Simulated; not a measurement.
# Splitting, covalency and p–d hopping of the e_g levels at R in a cubic KIrO₃ model cell

In an octahedral iridium oxide the e_g orbitals point at the oxygen atoms and form broad σ bands. The position of the antibonding band relative to the Fermi level helps decide whether a low-energy model may keep only the t₂g orbitals, and its oxygen content affects how strongly it shows in absorption from the oxygen core level. We ask how far the bonding and antibonding e_g levels split at the zone corner R, how the antibonding state is shared between iridium and oxygen, and how the hopping responds to bond length. The ideal cubic perovskite cell of KIrO₃ used here is a model, not necessarily a known phase.

## From hoppings to Bloch states

We start from the Schrödinger equation in an orthonormal set of Ir d and O p orbitals, with only nearest-neighbour p–d and p–p hopping. Potassium orbitals are left out. V_pdσ and V_pdπ denote the sizes of the hoppings, a is the lattice constant, and the Ir–O distance is d = a/2.

In the Slater–Koster scheme, z² couples to p_z on the z axis with V_pdσ, and to p_x on the x axis and p_y on the y axis with −V_pdσ/2. A p orbital is odd, so the two oxygens on one axis contribute with opposite signs:

V_pdσ (e^(ika/2) − e^(−ika/2)) = 2i V_pdσ sin(ka/2)

At Γ the sines vanish and d and p decouple. At R, where each component of k is π/a, every sine is one. The squared coupling of z² to the three bond-directed p states is then

4V_pdσ² (1 + 1/4 + 1/4) = 6V_pdσ²

The p states also couple to each other. An oxygen on an x bond has four neighbours on y bonds, at (±a/2, ±a/2, 0). The hopping between p_x and p_y is t_pp times the product of the two signs s_x and s_y, so that

t_pp Σ s_x s_y e^(i(s_x k_x + s_y k_y)a/2) = −4t_pp sin(k_x a/2) sin(k_y a/2)

At R this is −4t_pp for each pair of axes. The combination (1, 1, 1), of a₁g symmetry, drops by 8t_pp. The two combinations orthogonal to it, of e_g symmetry, rise by 4t_pp:

ε_p′ = ε_pσ + 4t_pp

The z² orbital couples with amplitudes proportional to (−1/2, −1/2, 1), which lies wholly in the e_g pair. One d state and one p state remain:

(ε_d − E)(ε_p′ − E) = 6V_pdσ²

With δ = (ε_d − ε_p′)/2 and ρ = √(δ² + 6V_pdσ²), the solutions are

E± = (ε_d + ε_p′)/2 ± ρ

For the upper state, E₊ − ε_d = ρ − δ, and its d weight is

w_d = 6V_pdσ² / [6V_pdσ² + (ρ − δ)²]

Since 6V_pdσ² = (ρ − δ)(ρ + δ), this becomes

w_d = ½(1 + δ/ρ)

## How the hopping depends on distance

Harrison's argument treats the d orbital as a compact muffin-tin orbital of fixed radius and the p electron as a wave of wave number k, normalised in a volume Ω. Near the metal the l = 2 part of such a wave grows as (kr)², so the coupling is proportional to k²/√Ω. The spacing of the atoms sets k ∝ 1/d and Ω ∝ d³, which gives

V_pdσ ∝ d⁻² d^(−3/2) = d^(−7/2)

## The numbers for KIrO₃

The parameters were obtained by projecting LDA bands, computed without spin polarisation, onto localised orbitals. Energies are counted from the Fermi level.

| quantity | symbol | value | unit | origin |
| --- | --- | --- | --- | --- |
| metal-anion distance | d | 1.926 | Å | from the cell |
| on-site level of the e_g orbitals, from the Fermi level | ε_d | −1.071 | eV | computed [1] |
| on-site level of the anion p orbital along the bond | ε_pσ | −4.359 | eV | computed [1] |
| size of the hopping z² to p_z along z | ∣V_pdσ∣ | 3.173 | eV | computed [1] |
| size of the hopping t₂g to p across the bond | ∣V_pdπ∣ | 1.423 | eV | computed [1] |
| size of the hopping between bond-directed p orbitals of neighbouring anions | t_pp | 0.6976 | eV | computed [1] |
| left out of the model: hopping z² to z² on the next metal site along z (at R it adds about −3 times this to ε_d, at Γ about +3 times) | V_ddσ | 0.275 | eV | computed [1] |
| left out of the model: hopping between bond-directed p orbitals one lattice constant apart along their axis (at R it adds −2 times this) | t_pp' | −0.107 | eV | computed [1] |
| metal-anion distance in a cell of changed volume | d' | 1.907 | Å | from the cell |

[1] Computed: unnamed code, constrained RPA on LDA, plane waves, PAW.

The e_g combination of p orbitals lies at

ε_p′ = −4.359 + 4 × 0.6976 = −1.569 eV

Half the difference of the two levels is

δ = (−1.071 + 1.569)/2 = 0.2490 eV

Half the splitting follows:

ρ = √(0.2490² + 6 × 3.173²) = 7.776 eV

Here δ hardly counts, and the splitting is practically proportional to V_pdσ. The levels are

E₊ = (−1.071 − 1.569)/2 + 7.776 = 6.456 eV

E₋ = (−1.071 − 1.569)/2 − 7.776 = −9.096 eV

and their separation is

E₊ − E₋ = 2 × 7.776 = 15.55 eV

The d weight of the antibonding state is

w_d = ½(1 + 0.2490/7.776) = 0.516

In the model this band sits at ε_d at Γ, so its rise from Γ to R is

W_σ∗ = 6.456 + 1.071 = 7.527 eV

The σ hopping exceeds the π hopping by the factor

V_pdσ/V_pdπ = 3.173/1.423 = 2.23

For a bond shortened to d′ = 1.907 Å, the scaling law gives

V′_pdσ = 3.173 × (1.926/1.907)^(7/2) = 3.285 eV

δV = 3.285 − 3.173 = 0.112 eV

| step | symbol | value | unit |
| --- | --- | --- | --- |
| level of the e_g combination of p orbitals at R | ε_p' | −1.569 | eV |
| half the difference of the levels | δ | 0.2490 | eV |
| half the splitting | ρ | 7.776 | eV |
| antibonding level | E_+ | 6.456 | eV |
| bonding level | E_- | −9.096 | eV |
| splitting | E_+ - E_- | 15.55 | eV |
| d weight of the antibonding state | w_d | 0.516 | – |
| width of the σ* band from Γ, where it sits at ε_d, to R | W_σ^* | 7.527 | eV |
| ratio of σ to π hopping | ∣V_pdσ/V_pdπ∣ | 2.23 | – |
| hopping at the new distance | ∣V'_pdσ∣ | 3.285 | eV |
| change of the hopping | δV | 0.112 | eV |

## Against the full bands

The reference levels are Kohn–Sham levels of the same LDA calculation, and the reference hopping is a new projection at the changed volume. Because the parameters come from these bands, the comparison of levels tests the truncation to nearest neighbours, not LDA itself.

| quantity | by hand | reference | unit | hand value less reference |
| --- | --- | --- | --- | --- |
| antibonding e_g level at R, against the Kohn-Sham level solved directly | 6.456 | 6.690 (a) | eV | −0.23 |
| bonding e_g level at R | −9.096 | −9.461 (a) | eV | +0.37 |
| splitting | 15.55 | 16.15 (a) | eV | −0.60 (−3.7 %) |
| antibonding level at R less the e_g level at Γ | 7.527 | 6.986 (a) | eV | +0.54 (+7.7 %) |
| hopping at the changed volume, against a new projection there | 3.285 | 3.301 (a) | eV | −0.016 (−0.5 %) |
| change of the hopping | 0.112 | 0.128 (a) | eV | −0.0160 (−12.5 %) |

(a) Full calculation, as in [1].

The splitting is 0.60 eV too small. Shifts of the diagonal levels by tenths of an eV cannot repair this, because δ enters ρ only through its square. By symmetry the problem at R stays two-by-two for hoppings of any range in this orbital set. With all its hoppings kept, the projected model reproduces the bands to within about a thousandth of an eV. The missing splitting must therefore come from p–d hopping to more distant oxygens, which would have to raise the total coupling at R by about 4%.

The rise from Γ to R is too large for a different reason, which the data show. The reference level at Γ is 6.690 − 6.986, or about −0.30 eV, nearly 0.8 eV above ε_d. It still lies below the Fermi level, so in this cell a model with t₂g orbitals alone would miss occupied e_g states near Γ. Direct d–d hopping, V_ddσ along z and a quarter of it along x and y, adds 2(1 + 1/4 + 1/4)V_ddσ = 3V_ddσ at Γ, or about 0.8 eV. The model's antibonding level at R is itself 0.23 eV too low, which hides part of this error.

## How covalent is the state?

At R the same d–d term changes sign and lowers the d level by about 0.8 eV. Hopping between p orbitals one lattice constant apart along their axis raises the p level by about 0.2 eV. Together they reverse the order of the two levels and take w_d from just above one half to just below it. The antibonding state is thus an almost equal mixture of d and p, and the model cannot decide which part is larger. The weight also belongs to this choice of orbitals and energy window.

These two terms would lower the sum of the two levels by about 0.6 eV, yet the model's sum is only about 0.1 eV too high. Other distant hoppings must offset most of the shift, so the good position of the centre of the pair rests partly on cancellation.

## What the bond-length test says

The hopping at the shorter bond agrees to 0.5%, but most of that value was already in the starting hopping. The change is the real test, and it comes out 12.5% too small. For so small a step the change is proportional to the exponent, so the reference corresponds to an exponent near 4. Rounding of the two distances leaves this uncertain by about 0.2.

An exponent of 4 follows if the p orbital, too, is compact and of fixed size. At negligible kinetic energy the tail of a d orbital obeys Laplace's equation and falls as r⁻³. A p orbital at distance d picks out the gradient of that tail, which falls as d⁻⁴. This suggests that the oxygen p orbital here behaves more like a localised orbital than like a free wave, though one volume step does not prove it.

## Where the model stops

The model omits spin–orbit coupling. This has no matrix element within the e_g pair and matters little for the splitting, but it is essential for the iridium t₂g bands near the Fermi level. Magnetism and tilting of the octahedra are excluded as well, and tilting would mix e_g with t₂g.

The z² level at the X point on the z axis follows from the same two-level law. Only one sine survives there, so z² meets p_z alone, t_pp drops out, and the direct d–d term is a third as large as at R. Comparing that level pair with the full bands would test V_pdσ almost by itself and would show whether distant p–d hopping is again needed.

Measured cost of this study's runs, whether or not they are used above (LDA, KIrO3, 5 atoms, cutoff 420 eV), all on 4 threads of Arm Neoverse V2, shared host:

| run | k-mesh | screening k-mesh | runs | wall time |
| --- | --- | --- | --- | --- |
| cell relaxation | 6×6×6 | – | 1 | 3.8 s |
| SCF and constrained RPA | 8×8×8 | 4×4×4 | 2 | 2.4 min each |
